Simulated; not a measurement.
## CN on Pd(100), ontop start, 2x2 cell: photoemission fingerprints

Aim: how the adsorbate changes the work function, the valence spectrum and the core levels in CN on Pd(100), ontop start, 2x2 cell. Spin–orbit coupling is left out of the bands throughout.

Method: DFT, PBE, plane-wave PAW, scalar-relativistic; PAW set soft_1.

## (1) Starting point

The cell holds 5 atoms: 5 Pd. Cell: a = 2.786 Å, b = 2.786 Å, c = 22.880 Å, α = 90.0°, β = 90.0°, γ = 90.0°. It derives from Pd. Vacuum lies along c.

## (2) The clean face

The clean face is the reference for what the added atoms change.

input.yaml reads:

```yaml
crystal:
  lattice:
    - [2.7860007179, 0.0, 0.0]
    - [0.0, 2.7860007179, 0.0]
    - [0.0, 0.0, 22.88]
  atoms:
    - { symbol: Pd, position: [0.0, 0.0, 0.672202797] }
    - { symbol: Pd, position: [0.5, 0.5, 0.586101399] }
    - { symbol: Pd, position: [0.0, 0.0, 0.5] }
    - { symbol: Pd, position: [0.5, 0.5, 0.413898601] }
    - { symbol: Pd, position: [0.0, 0.0, 0.327797203] }
kpoints:
  mp_grid: { grid: [14, 14, 1] }
scf:
  occupations: { method: fermi_dirac, width: 0.05 }
  n_extra_bands: 12
hamiltonian:
  xc: pbe
  pseudopotentials: { kind: paw, paw: { folder: soft_1 } }
output:
  forces: true
  write_potential: true
  volumetric_format: []
  dos:
    projected: true
    de: 0.05
    e_range: [-30, 12]
    method: { smearing: { sigma: 0.1, scheme: gaussian } }
efield:
  axis: 3
  dipole_correction: true
relax:
  f_tol: 0.03
  max_steps: 50
  constraints: [{ sites: [2, 3, 4] }]
```

Launch:

```console
dft run input.yaml --threads 8 --pin off --max-ram 40960MiB --backend cuda --events-out ev --progress --plain --runs-dir out
```

Numbers of over 12 decimals in the logs are rounded to 6 here.

Log:

```text
The last accepted step is kept in <dir> (removed where the run ends without a failure and the disk answers)
scf.n_extra_bands = 12 over 45 filled bands (N_el = 90.0): the run solves 57 bands
Engine: dft, aarch64-unknown-linux-gnu
Pseudopotentials: kind: paw
Pseudopotential: Pd, paw, valence charge 18, recommended cutoff 420 eV (normal), soft_1/Pd.paw
Functional definition: PBE
  parameter kappa = 0.804
  parameter beta = 0.066725
  exchange = pbe_x(kappa = kappa, mu = beta*pi^2/3)
  correlation = pbe_c(beta = beta)
[...]
Crystal: 5 atoms, lattice volume = 177.590 Å³
Basis set: ecut = 420 eV, 3537 PW (Γ), exchange–correlation on 40×40×320 points (8 copies of the dense FFT grid, shifted against one another)
Bands: 57, of which v1, the nominal top of the filled ones, is band 45 counted from 1 (44 counted from 0)
Symmetry: 8 space group operations
k-points: 36 of 196
Non-local potential: Pd, projectors of the file, l = 0: 2, l = 1: 2, l = 2: 2, l = 3: 1
PAW form: soft (Blöchl's): semilocal exchange-correlation on the pseudo side does not see the compensation charge
PAW one-centre angular grid: Pd, 590 points (default); XC on 64 Gauss nodes
Initial density: superposition of atomic densities (neutral atoms: chi_scale 0, normalization atom)
Initial wavefunctions: pseudopotential atomic-orbital guess
[...]
Functional: x = pbe(κ = 0.804, μ = 0.219515), c = pbe(β = 0.066725)
SCF iter   1: F=—  HF=-34867.894326 eV  |F-HF|=—  |Δ(HF+E_count)|=         —  Δρ=1.05e-1  dr2=2.79e1  ethr=3.10e-3  p=-0.000 e·Å  D=-7.60e-14 V/Å  ΔV_dip=0.00 eV  dr2_dipole=2.83e-7  V_vac-E_F(+/−)=2.66/2.66 eV  ⟨swp⟩=7.1  Hψ=8502  notcnv=0  defer=38
efield: sawtooth ramp at fractional position 0.9500 (placed from the atoms, in the widest stretch of the axis that holds none; the zero of the levels goes with the place), width 0.1000; the density the first Hamiltonian is built on has a dipole p = -0.000 e·Å; the dipole correction subtracts the counter field D = -7.60e-14 V/Å, which shifts the + side's vacuum level by +0.00 eV against the − side's; the planar-averaged density in the ramp window peaks in size at 4.8e-7 e/Å³
preconditioner: auto → LDOS  [metal: Δε(μ)=0.004 eV  Ē_g=7.221 eV  σ=0.050 eV  W_gap=0.02  n_scr=44 (ndim 8)  ℏωp=19.7 eV  f_vac=0.529  D(μ)=11.05/eV (n_scr^D=128)  β→1.0]
SCF iter   2: F=—  HF=-34868.287306 eV  |F-HF|=—  |Δ(HF+E_count)|=   3.93e-1  Δρ=1.12e-1  dr2=2.16e1  ethr=3.10e-3  p=-0.000 e·Å  D=-1.07e-4 V/Å  ΔV_dip=0.00 eV  dr2_dipole=1.55e-6  V_vac-E_F(+/−)=4.69/4.68 eV  ⟨swp⟩=3.2  Hψ=5477  notcnv=0  defer=144
[...]
SCF iter  10: F=-34863.078221 eV  HF=-34863.078226 eV  |F-HF|=5.70e-6  |Δ(HF+E_count)|=   4.06e-7  Δρ=4.58e-5  dr2=6.89e-6  ethr=2.50e-8  p=-0.000 e·Å  D=-3.57e-7 V/Å  ΔV_dip=0.00 eV  dr2_dipole=2.04e-11  V_vac-E_F(+/−)=5.08/5.08 eV  ⟨swp⟩=12.4  Hψ=15814  notcnv=0
SCF 1 converged in 10 iterations: F = -34863.078221 eV  dr2 = 6.89e-6
  Residual-converged pass: ⟨swp⟩=1.0  Hψ=2197  notcnv=0  max |occ|·‖R‖ = 7.1e-9 eV (tolerance 1.0e-8 eV)  dr2=6.89e-6  dr2_onsite=1.65e-7  max |Δocc| = 7.7e-11
  greatest PAW one-centre occupation: 0.999 electrons in one spin orbital (limit 2), on the Pd atom at site 4 (counted from 0), in its partial waves of l = 0
relax step   1: F+E_penalty+E_count = -34863.07822063 eV  Δ(F+E_penalty+E_count) = +0.000e0 eV  max|allowed force component| = 1.241e-1 eV/Å  Δτ_max = 0.0000 Å  (10 SCF iters, dr2 threshold 2.25e-5 eV, accepted)
[...]
iter 1 solved again at ethr=2.60e-4 eV; its pass at ethr=3.10e-3 eV (dr2=2.34e-1 eV) is discarded
SCF iter   1: F=—  HF=-34863.082792 eV  |F-HF|=—  |Δ(HF+E_count)|=         —  Δρ=4.00e-3  dr2=2.16e-1  ethr=2.60e-4  p=0.000 e·Å  D=9.30e-8 V/Å  ΔV_dip=-0.00 eV  dr2_dipole=8.68e-2  V_vac-E_F(+/−)=5.07/5.07 eV  ⟨swp⟩=1.3  Hψ=5719  notcnv=0  defer=153
efield: sawtooth ramp at fractional position 0.9500 (handed on by an earlier solve), width 0.1000; the density the first Hamiltonian is built on has a dipole p = 0.000 e·Å; the dipole correction subtracts the counter field D = 9.30e-8 V/Å, which shifts the + side's vacuum level by -0.00 eV against the − side's; the planar-averaged density in the ramp window peaks in size at 2.0e-6 e/Å³
[...]
SCF 2 converged in 8 iterations: F = -34863.079544 eV  dr2 = 7.47e-7
[...]
relax step   2: F+E_penalty+E_count = -34863.07954401 eV  Δ(F+E_penalty+E_count) = -1.323e-3 eV  max|allowed force component| = 6.302e-2 eV/Å  Δτ_max = 0.0454 Å  (8 SCF iters, dr2 threshold 9.62e-7 eV, accepted)
[...]
SCF 3 converged in 8 iterations: F = -34863.079955 eV  dr2 = 2.97e-8
[...]
relax step   3: F+E_penalty+E_count = -34863.07995536 eV  Δ(F+E_penalty+E_count) = -4.113e-4 eV  max|allowed force component| = 1.528e-3 eV/Å  Δτ_max = 0.0143 Å  (8 SCF iters, accepted)
[...]
SCF converged after 8 iterations
Free energy (F): -34863.079955 eV
Harris-Foulkes:  -34863.079955 eV  (|F-HF|=1.77e-9)
Internal energy: -34862.981588 eV  (E = F + TS)
E sigma→0 (E₀):  -34863.030772 eV
Entropy (-TS):   -0.098367 eV (-19.673 meV/atom)
Fermi energy:    5.167397 eV
Dipole field:    D = 0.000092 V/Å  (p = 0.000090 e·Å, saw-weighted, corrected)
Work function:   Φ+ = 5.0814 eV   Φ− = 5.0835 eV
Levels:          The Fermi level and band energies are counted from a zero that moves with the ramp; work functions are not
--- Per-component energies (eV) ---
  E_band       = -1971.260444
  E_kinetic    = 2240.320183
  E_local      = -129222.150243  (includes V_loc(G=0)·N_el)
  E_nonlocal   = 1855.465971
  E_hartree    = 63080.842696
  E_xc         = -688.841167
  E_vxc        = -870.603716  (∫ρ·V_xc dr)
  E_paw        = -19055.970705  (= ΣΔE_a)
  E_vpaw       = -2135.963219  (= ΣTr[D̂ρ^β])
  E_aug_tail   = 0.001187  (compensation charges beyond the density's cutoff)
  E_efield     = 0.000000  (sawtooth field / dipole correction)
  E_vefield    = 0.000058  (∫n·V_field dr)
  E_ewald      = 46927.350490
  E_smearing   = -0.098367  (= −TS)
  E_closure    = 0.000000  (closes the sum)
  Σ components = -34863.079955   (vs F -34863.079955, Δ=0.00e0)
--- Forces (eV/Å), atoms counted from 1 ---
  atom   1  Pd    -0.00000000     0.00000000     0.00150396
  atom   2  Pd    -0.00000000     0.00000000    -0.00152785
  atom   3  Pd    -0.00000000     0.00000000    -0.02053188
  atom   4  Pd     0.00000000     0.00000000    -0.10263622
  atom   5  Pd     0.00000000     0.00000000     0.12317922
  max |Σ_I F_I| component: 1.28e-5 eV/Å
--- Band table (eV; the first three rows and the last of 36) ---
  k-point 0: bands = [... 41 lower, 4.7363, 4.8564, 4.8564, 4.9305, 5.0768, 5.1608, 5.3130, 5.3130, ... 8 higher]
  k-point 1: bands = [... 41 lower, 4.5489, 4.6891, 4.8951, 4.9717, 5.0021, 5.1173, 5.3320, 5.3734, ... 8 higher]
  k-point 2: bands = [... 41 lower, 4.4145, 4.4715, 4.5977, 4.8881, 4.9071, 5.1560, 5.3226, 5.8973, ... 8 higher]
  k-point 35: bands = [... 41 lower, 5.4422, 5.4629, 5.7513, 5.7787, 9.3082, 9.3082, 11.1363, 11.1363, ... 8 higher]
--- Relaxed structure (3 steps of the walk, 3 accepted, 0 SCFs on fresh bases) ---
  F+E_penalty+E_count = -34863.07995536 eV   max|allowed force component| = 1.528e-3 eV/Å
  atoms:
    - { symbol: Pd, position: [0, 0.0, 0.670842] }
    - { symbol: Pd, position: [0.5, 0.5, 0.585926] }
    - { symbol: Pd, position: [0.0, 0.0, 0.5] }
    - { symbol: Pd, position: [0.5, 0.5, 0.413899] }
    - { symbol: Pd, position: [0.0, 0.0, 0.327797] }
```

Elapsed: 3.3 s, on 1 × NVIDIA GB200 with 8 threads of Arm Neoverse V2, shared host; peak memory 1.3 GiB.

Relaxation path:

| step | energy less that of the first step (eV) | largest force component (eV/Å) |
| --- | --- | --- |
| 1 | 0.0000 | 0.1241 |
| 2 | -0.0013 | 0.0630 |
| 3 | -0.0017 | 0.0015 |

Forces are held to the 8 operations that the run works with; a distortion that breaks them can't arise in this run.

The atoms that moved most (Å):

| atom | dx | dy | dz | length |
| --- | --- | --- | --- | --- |
| Pd1 | 0.000 | 0.000 | -0.031 | 0.031 |

Final coordinates:

```xyz
5
Lattice="2.7860 0.0000 0.0000 0.0000 2.7860 0.0000 0.0000 0.0000 22.8800" Properties=species:S:1:pos:R:3
Pd    0.0000    0.0000   15.3489
Pd    1.3930    1.3930   13.4060
Pd    0.0000    0.0000   11.4400
Pd    1.3930    1.3930    9.4700
Pd    0.0000    0.0000    7.5000
```

This step gave:

```yaml
free_energy: -34863.0800 eV
energy_at_zero_smearing: -34863.0308 eV
smearing_term_ts: 0.09837 eV
fermi_energy: 5.167 eV
symmetry_operations: 8
zero_of_energy: Fermi level
share_of_occupied_states_in_no_projected_shell: 0.0618 of the occupied states in the window
dos_at_the_fermi_level: 12.29 states/eV/cell
work_function_upper_face: 5.081 eV
work_function_lower_face: 5.084 eV
```

Maxima picked by a test of local sharpness, so broad peaks and shoulders can be missing; peaks within 0.45 eV of a curve's cut are left out. Valence peaks, by row:

| photon energy (eV) | binding energy (eV) | height (% of the maximum within 13 eV) | main shell | its share (%) |
| --- | --- | --- | --- | --- |
| 21.2 | 3.85 | 75.83 | Pd 4d | 99.63 |
| 21.2 | 2.35 | 97.91 | Pd 4d | 99.74 |
| 21.2 | 0.45 | 100 | Pd 4d | 99.7 |
| 100 | 3.85 | 74.28 | Pd 4d | 99.73 |
| 100 | 2.35 | 96.78 | Pd 4d | 99.9 |
| 100 | 0.5 | 100 | Pd 4d | 99.89 |
| 150 | 3.85 | 75.19 | Pd 4d | 99.2 |
| 150 | 2.35 | 97.29 | Pd 4d | 99.62 |
| 150 | 0.45 | 100 | Pd 4d | 99.59 |
| 1487 | 3.85 | 76.26 | Pd 4d | 99.67 |
| 1487 | 2.4 | 98.22 | Pd 4d | 99.81 |
| 1487 | 0.45 | 100 | Pd 4d | 99.78 |
| 9252 | 3.9 | 77.32 | Pd 4d | 97.06 |
| 9252 | 2.4 | 98.11 | Pd 4d | 98.67 |
| 9252 | 0.45 | 100 | Pd 4d | 98.51 |

The planar mean, electrostatic potential oscillates, so the rows of the table below give means over windows of 2 Å about each position, cut where the curve ends. Its maxima inside the range that stand out by 2 % of the span (Å: eV): 8.4: -0.795, 10.4: -0.961, 12.4: -1.02, 14.4: -1.21. Its minima: 7.4: -15.1, 9.4: -15.3, 11.4: -15.4, 13.4: -15.3, 15.3: -15.2.

From the Fermi level. Table of planar mean, electrostatic potential by z; means over each step:

| z (Å) | planar mean, electrostatic potential (eV) |
| --- | --- |
| 1.00 | 5.08 |
| 3.00 | 5.08 |
| 5.00 | 4.93 |
| 7.00 | -6.05 |
| 9.00 | -8.30 |
| 11.00 | -8.44 |
| 13.00 | -8.43 |
| 15.00 | -8.26 |
| 17.00 | 3.45 |
| 19.00 | 5.07 |
| 21.00 | 5.08 |

The spectra weight each projected shell by its atomic cross section (Dirac–Hartree–Slater) and angular factor, for linear light with the analyser at 0° from the polarisation. Broadening, on top of any smearing of the DOS itself: a Gaussian of 0.45 eV and a Lorentzian of 0.1 eV plus 0.03 times the binding energy (full widths), Fermi edge at 20 K. Each atom is damped by exp[−depth/(λ cos θ)], θ = 0° from the normal, λ from the universal curve. Curves are cut 10 eV under the photon energy, above any shell that the free atom's threshold puts out of reach, or at the lower edge of the window: 8.2 eV at 21.2 eV, 8.2 eV at 100 eV, 8.2 eV at 150 eV, 8.2 eV at 1486.7 eV and 8.2 eV at 9251.7 eV. Dipole terms alone, which is rough above 3 keV; no background, satellites or final-state effects.

Share of each shell in the spectrum's area (%), by photon energy:

| shell | 21.2 eV | 100 eV | 150 eV | 1486.7 eV | 9251.7 eV |
| --- | --- | --- | --- | --- | --- |
| Pd 5p* | 0.4 | 0.1 | 0.5 | 0.3 | 1.8 |
| Pd 4d | 99.6 | 99.8 | 99.4 | 99.7 | 97.7 |

Cross sections used, in Mb an electron:

| shell | 21.2 eV | 100 eV | 150 eV | 1486.7 eV | 9251.7 eV |
| --- | --- | --- | --- | --- | --- |
| Pd 5p* | 0.054 | 0.0017 | 0.0013 | 5.8e-5 | 7.3e-7 |
| Pd 4d | 2.7 | 0.034 | 0.037 | 0.0016 | 3.6e-6 |

At the Fermi level the DOS is 12.29 states/eV a cell, and on the broadened curves Pd 4d holds 93 % of the total there.

## (3) Relaxation

System of this step: Pd20CN. The cell holds 22 atoms: 1 N, 1 C and 20 Pd. Cell: a = 5.572 Å, b = 5.572 Å, c = 26.010 Å, α = 90.0°, β = 90.0°, γ = 90.0°. It derives from Pd. How the cell was made: adsorbate; added: CN; site: ontop; coverage 0.25 monolayer; cell: 2x2; on one face. Regions: ad, 2 atoms (1 N and 1 C); L1, 4 atoms (4 Pd); L2, 4 atoms (4 Pd); L3, 4 atoms (4 Pd); rest, 8 atoms (8 Pd). Vacuum lies along c.

The cut or typed positions aren't at rest, and spectra shift with geometry, so the relaxation comes first. 12 atoms are held to stand for the bulk. A dipole correction cancels the field between unlike faces.

input.yaml reads:

```yaml
crystal:
  lattice:
    - [5.5720014357, 0.0, 0.0]
    - [0.0, 5.5720014357, 0.0]
    - [0.0, 0.0, 26.01]
  atoms:
    - { symbol: "N", position: [0.001747112, 0.0, 0.711649366] }
    - { symbol: C, position: [0.002467503, 0.0, 0.666282199] }
    - { symbol: Pd, position: [0.0, 0.0, 0.591311034] }
    - { symbol: Pd, position: [0.5, 0.0, 0.591311034] }
    - { symbol: Pd, position: [0.0, 0.5, 0.591311034] }
    - { symbol: Pd, position: [0.5, 0.5, 0.591311034] }
    - { symbol: Pd, position: [0.25, 0.25, 0.515570934] }
    - { symbol: Pd, position: [0.75, 0.25, 0.515570934] }
    - { symbol: Pd, position: [0.25, 0.75, 0.515570934] }
    - { symbol: Pd, position: [0.75, 0.75, 0.515570934] }
    - { symbol: Pd, position: [0.0, 0.0, 0.439830834] }
    - { symbol: Pd, position: [0.5, 0.0, 0.439830834] }
    - { symbol: Pd, position: [0.0, 0.5, 0.439830834] }
    - { symbol: Pd, position: [0.5, 0.5, 0.439830834] }
    - { symbol: Pd, position: [0.25, 0.25, 0.364090734] }
    - { symbol: Pd, position: [0.75, 0.25, 0.364090734] }
    - { symbol: Pd, position: [0.25, 0.75, 0.364090734] }
    - { symbol: Pd, position: [0.75, 0.75, 0.364090734] }
    - { symbol: Pd, position: [0.0, 0.0, 0.288350634] }
    - { symbol: Pd, position: [0.5, 0.0, 0.288350634] }
    - { symbol: Pd, position: [0.0, 0.5, 0.288350634] }
    - { symbol: Pd, position: [0.5, 0.5, 0.288350634] }
kpoints:
  mp_grid: { grid: [6, 6, 1] }
scf:
  occupations: { method: fermi_dirac, width: 0.05 }
  n_extra_bands: 17
hamiltonian:
  xc: pbe
  pseudopotentials: { kind: paw, paw: { folder: soft_1 } }
output:
  forces: true
  write_potential: true
  volumetric_format: []
efield:
  axis: 3
  dipole_correction: true
relax:
  f_tol: 0.03
  max_steps: 45
  constraints: [{ sites: [10, 11, 12, 13, 14, 15, 16, 17, 18, 19, 20, 21] }]
```

Log:

```text
[...]
Crystal: 22 atoms, lattice volume = 807.538 Å³
Basis set: ecut = 420 eV, 15859 PW (Γ), exchange–correlation on 80×80×360 points (8 copies of the dense FFT grid, shifted against one another)
Bands: 202, of which v1, the nominal top of the filled ones, is band 185 counted from 1 (184 counted from 0)
Symmetry: 2 space group operations
[...]
k-points: 16 of 36 (time reversal used)
[...]
SCF iter   1: F=—  HF=-140113.769751 eV  |F-HF|=—  |Δ(HF+E_count)|=         —  Δρ=1.16e-1  dr2=2.14e2  ethr=3.10e-3  p=-0.000 e·Å  D=-8.07e-7 V/Å  ΔV_dip=0.00 eV  dr2_dipole=1.14e1  V_vac-E_F(+/−)=2.68/2.68 eV  ⟨swp⟩=6.1  Hψ=11655  notcnv=0
[...]
SCF iter   2: F=—  HF=-140115.596872 eV  |F-HF|=—  |Δ(HF+E_count)|=    1.83e0  Δρ=1.23e-1  dr2=1.15e2  ethr=3.10e-3  p=-0.220 e·Å  D=-4.93e-2 V/Å  ΔV_dip=1.28 eV  dr2_dipole=1.17e0  V_vac-E_F(+/−)=6.22/4.93 eV  ⟨swp⟩=4.0  Hψ=9208  notcnv=0  defer=26
[...]
SCF iter  12: F=-140086.017781 eV  HF=-140086.017789 eV  |F-HF|=7.57e-6  |Δ(HF+E_count)|=   5.30e-7  Δρ=2.29e-5  dr2=9.32e-6  ethr=6.10e-9  p=-0.503 e·Å  D=-1.13e-1 V/Å  ΔV_dip=2.93 eV  dr2_dipole=2.65e-8  V_vac-E_F(+/−)=8.03/5.10 eV  ⟨swp⟩=11.8  Hψ=32270  notcnv=0
SCF 1 converged in 12 iterations: F = -140086.017781 eV  dr2 = 9.32e-6
[...]
relax step   1: F+E_penalty+E_count = -140086.01778114 eV  Δ(F+E_penalty+E_count) = +0.000e0 eV  max|allowed force component| = 5.443e-1 eV/Å  Δτ_max = 0.0000 Å  (12 SCF iters, dr2 threshold 2.25e-5 eV, accepted)
[...]
SCF 2 converged in 7 iterations: F = -140086.029958 eV  dr2 = 1.22e-5
[...]
relax step   3: F+E_penalty+E_count = -140086.03198605 eV  Δ(F+E_penalty+E_count) = -2.028e-3 eV  max|allowed force component| = 5.755e-2 eV/Å  Δτ_max = 0.0167 Å  (6 SCF iters, dr2 threshold 3.57e-6 eV, accepted)
[...]
SCF 5 converged in 7 iterations: F = -140086.042889 eV  dr2 = 2.58e-6
[...]
relax step   6: F+E_penalty+E_count = -140086.06119192 eV  Δ(F+E_penalty+E_count) = -1.830e-2 eV  max|allowed force component| = 2.507e-1 eV/Å  Δτ_max = 0.1947 Å  (10 SCF iters, accepted)
[...]
relax step   9: F+E_penalty+E_count = -140086.19767331 eV  Δ(F+E_penalty+E_count) = -6.279e-2 eV  max|allowed force component| = 4.226e-1 eV/Å  Δτ_max = 0.1951 Å  (6 SCF iters, dr2 threshold 1.00e-4 eV, accepted)
[...]
relax step  12: F+E_penalty+E_count = -140086.42528472 eV  Δ(F+E_penalty+E_count) = -6.862e-2 eV  max|allowed force component| = 1.654e-1 eV/Å  Δτ_max = 0.1947 Å  (7 SCF iters, dr2 threshold 9.96e-5 eV, accepted)
[...]
SCF 14 converged in 8 iterations: F = -140086.452880 eV  dr2 = 2.05e-7
[...]
relax step  15: F+E_penalty+E_count = -140086.45299161 eV  Δ(F+E_penalty+E_count) = -1.116e-4 eV  max|allowed force component| = 3.256e-3 eV/Å  Δτ_max = 0.0053 Å  (7 SCF iters, accepted)
[...]
--- Relaxed structure (15 steps of the walk, 15 accepted, 0 SCFs on fresh bases) ---
  F+E_penalty+E_count = -140086.45299161 eV   max|allowed force component| = 3.256e-3 eV/Å
  atoms:
    - { symbol: N, position: [0.322919, 0.0, 0.689945] }
    - { symbol: C, position: [0.226571, 0.0, 0.649220] }
    - { symbol: Pd, position: [-0.00276717, 0.0, 0.591702] }
    - { symbol: Pd, position: [0.508266, 0.0, 0.592945] }
    - { symbol: Pd, position: [-0.000676, 0.5, 0.590350] }
    - { symbol: Pd, position: [0.501709, 0.5, 0.590042] }
    - { symbol: Pd, position: [0.251425, 0.249918, 0.515202] }
    - { symbol: Pd, position: [0.750734, 0.248508, 0.515512] }
    - { symbol: Pd, position: [0.251425, 0.750082, 0.515202] }
    - { symbol: Pd, position: [0.750734, 0.751492, 0.515512] }
    - { symbol: Pd, position: [0.0, 0.0, 0.439830834] }
    - { symbol: Pd, position: [0.5, 0.0, 0.439830834] }
    - { symbol: Pd, position: [0.0, 0.5, 0.439830834] }
    - { symbol: Pd, position: [0.5, 0.5, 0.439830834] }
    - { symbol: Pd, position: [0.25, 0.25, 0.364090734] }
    - { symbol: Pd, position: [0.750000, 0.25, 0.364090734] }
    - { symbol: Pd, position: [0.25, 0.750000, 0.364090734] }
    - { symbol: Pd, position: [0.750000, 0.750000, 0.364090734] }
    - { symbol: Pd, position: [0.0, 0.0, 0.288350634] }
    - { symbol: Pd, position: [0.5, 0.0, 0.288350634] }
    - { symbol: Pd, position: [0.0, 0.5, 0.288350634] }
    - { symbol: Pd, position: [0.5, 0.5, 0.288350634] }
```

It took 22 s on 1 × NVIDIA GB200 with 8 threads; peak memory 1.7 GiB.

This run has no spin polarisation although its electron count is odd.

Relaxation path:

| step | energy less that of the first step (eV) | largest force component (eV/Å) |
| --- | --- | --- |
| 1 | 0.0000 | 0.5443 |
| 2 | -0.0122 | 0.2390 |
| 3 | -0.0142 | 0.0576 |
| 4 | -0.0186 | 0.3409 |
| 5 | -0.0251 | 0.0979 |
| 6 | -0.0434 | 0.2507 |
| 7 | -0.0733 | 0.2635 |
| 8 | -0.1171 | 0.4437 |
| 9 | -0.1799 | 0.4226 |
| 10 | -0.2551 | 0.4897 |
| 11 | -0.3389 | 0.3931 |
| 12 | -0.4075 | 0.1654 |
| 13 | -0.4335 | 0.0830 |
| 14 | -0.4351 | 0.0316 |
| 15 | -0.4352 | 0.0033 |

Forces are held to the 2 operations that the run works with; a distortion that breaks them can't arise in this run.

The atoms that moved most (Å):

| atom | dx | dy | dz | length |
| --- | --- | --- | --- | --- |
| N1 | 1.790 | 0.000 | -0.565 | 1.876 |
| C2 | 1.249 | 0.000 | -0.444 | 1.325 |
| Pd4 | 0.046 | 0.000 | 0.043 | 0.063 |
| Pd6 | 0.010 | 0.000 | -0.033 | 0.034 |
| Pd5 | -0.004 | 0.000 | -0.025 | 0.025 |
| Pd3 | -0.015 | 0.000 | 0.010 | 0.018 |
| Pd9 | 0.008 | 0.000 | -0.010 | 0.012 |
| Pd7 | 0.008 | 0.000 | -0.010 | 0.012 |

This step gave:

| Item | Value |
| --- | --- |
| free energy | -140086.4530 eV |
| energy at zero smearing | -140086.2598 eV |
| smearing term TS | 0.3864 eV |
| Fermi energy | 3.473 eV |
| symmetry operations | 2 |
| work function, upper face | 7.210 eV |
| work function, lower face | 5.096 eV |

The relaxation ends 20 meV an atom lower, with a largest force component of 0.0033 eV/Å on the free atoms. Between step 2 and this run (22 atoms) the value for the work function, upper face moves from 5.08 eV to 7.21 eV (+42 %).

[end of part 1 of 3]

[Logs are printed without paths, hosts, clocks, repeated set-up lines and the standing remarks that a program may print on its own settings, such as how far it seeks lower states.]

[Hosts, paths, dates, database ids (printed as entryN), source tags and the programs' standing remarks are cut or masked in the printed files.]

[Maps of the electrostatic potential energy from the program leave out the sawtooth potential of an applied field or a dipole correction, so their vacuum need not be flat; work functions include it.]
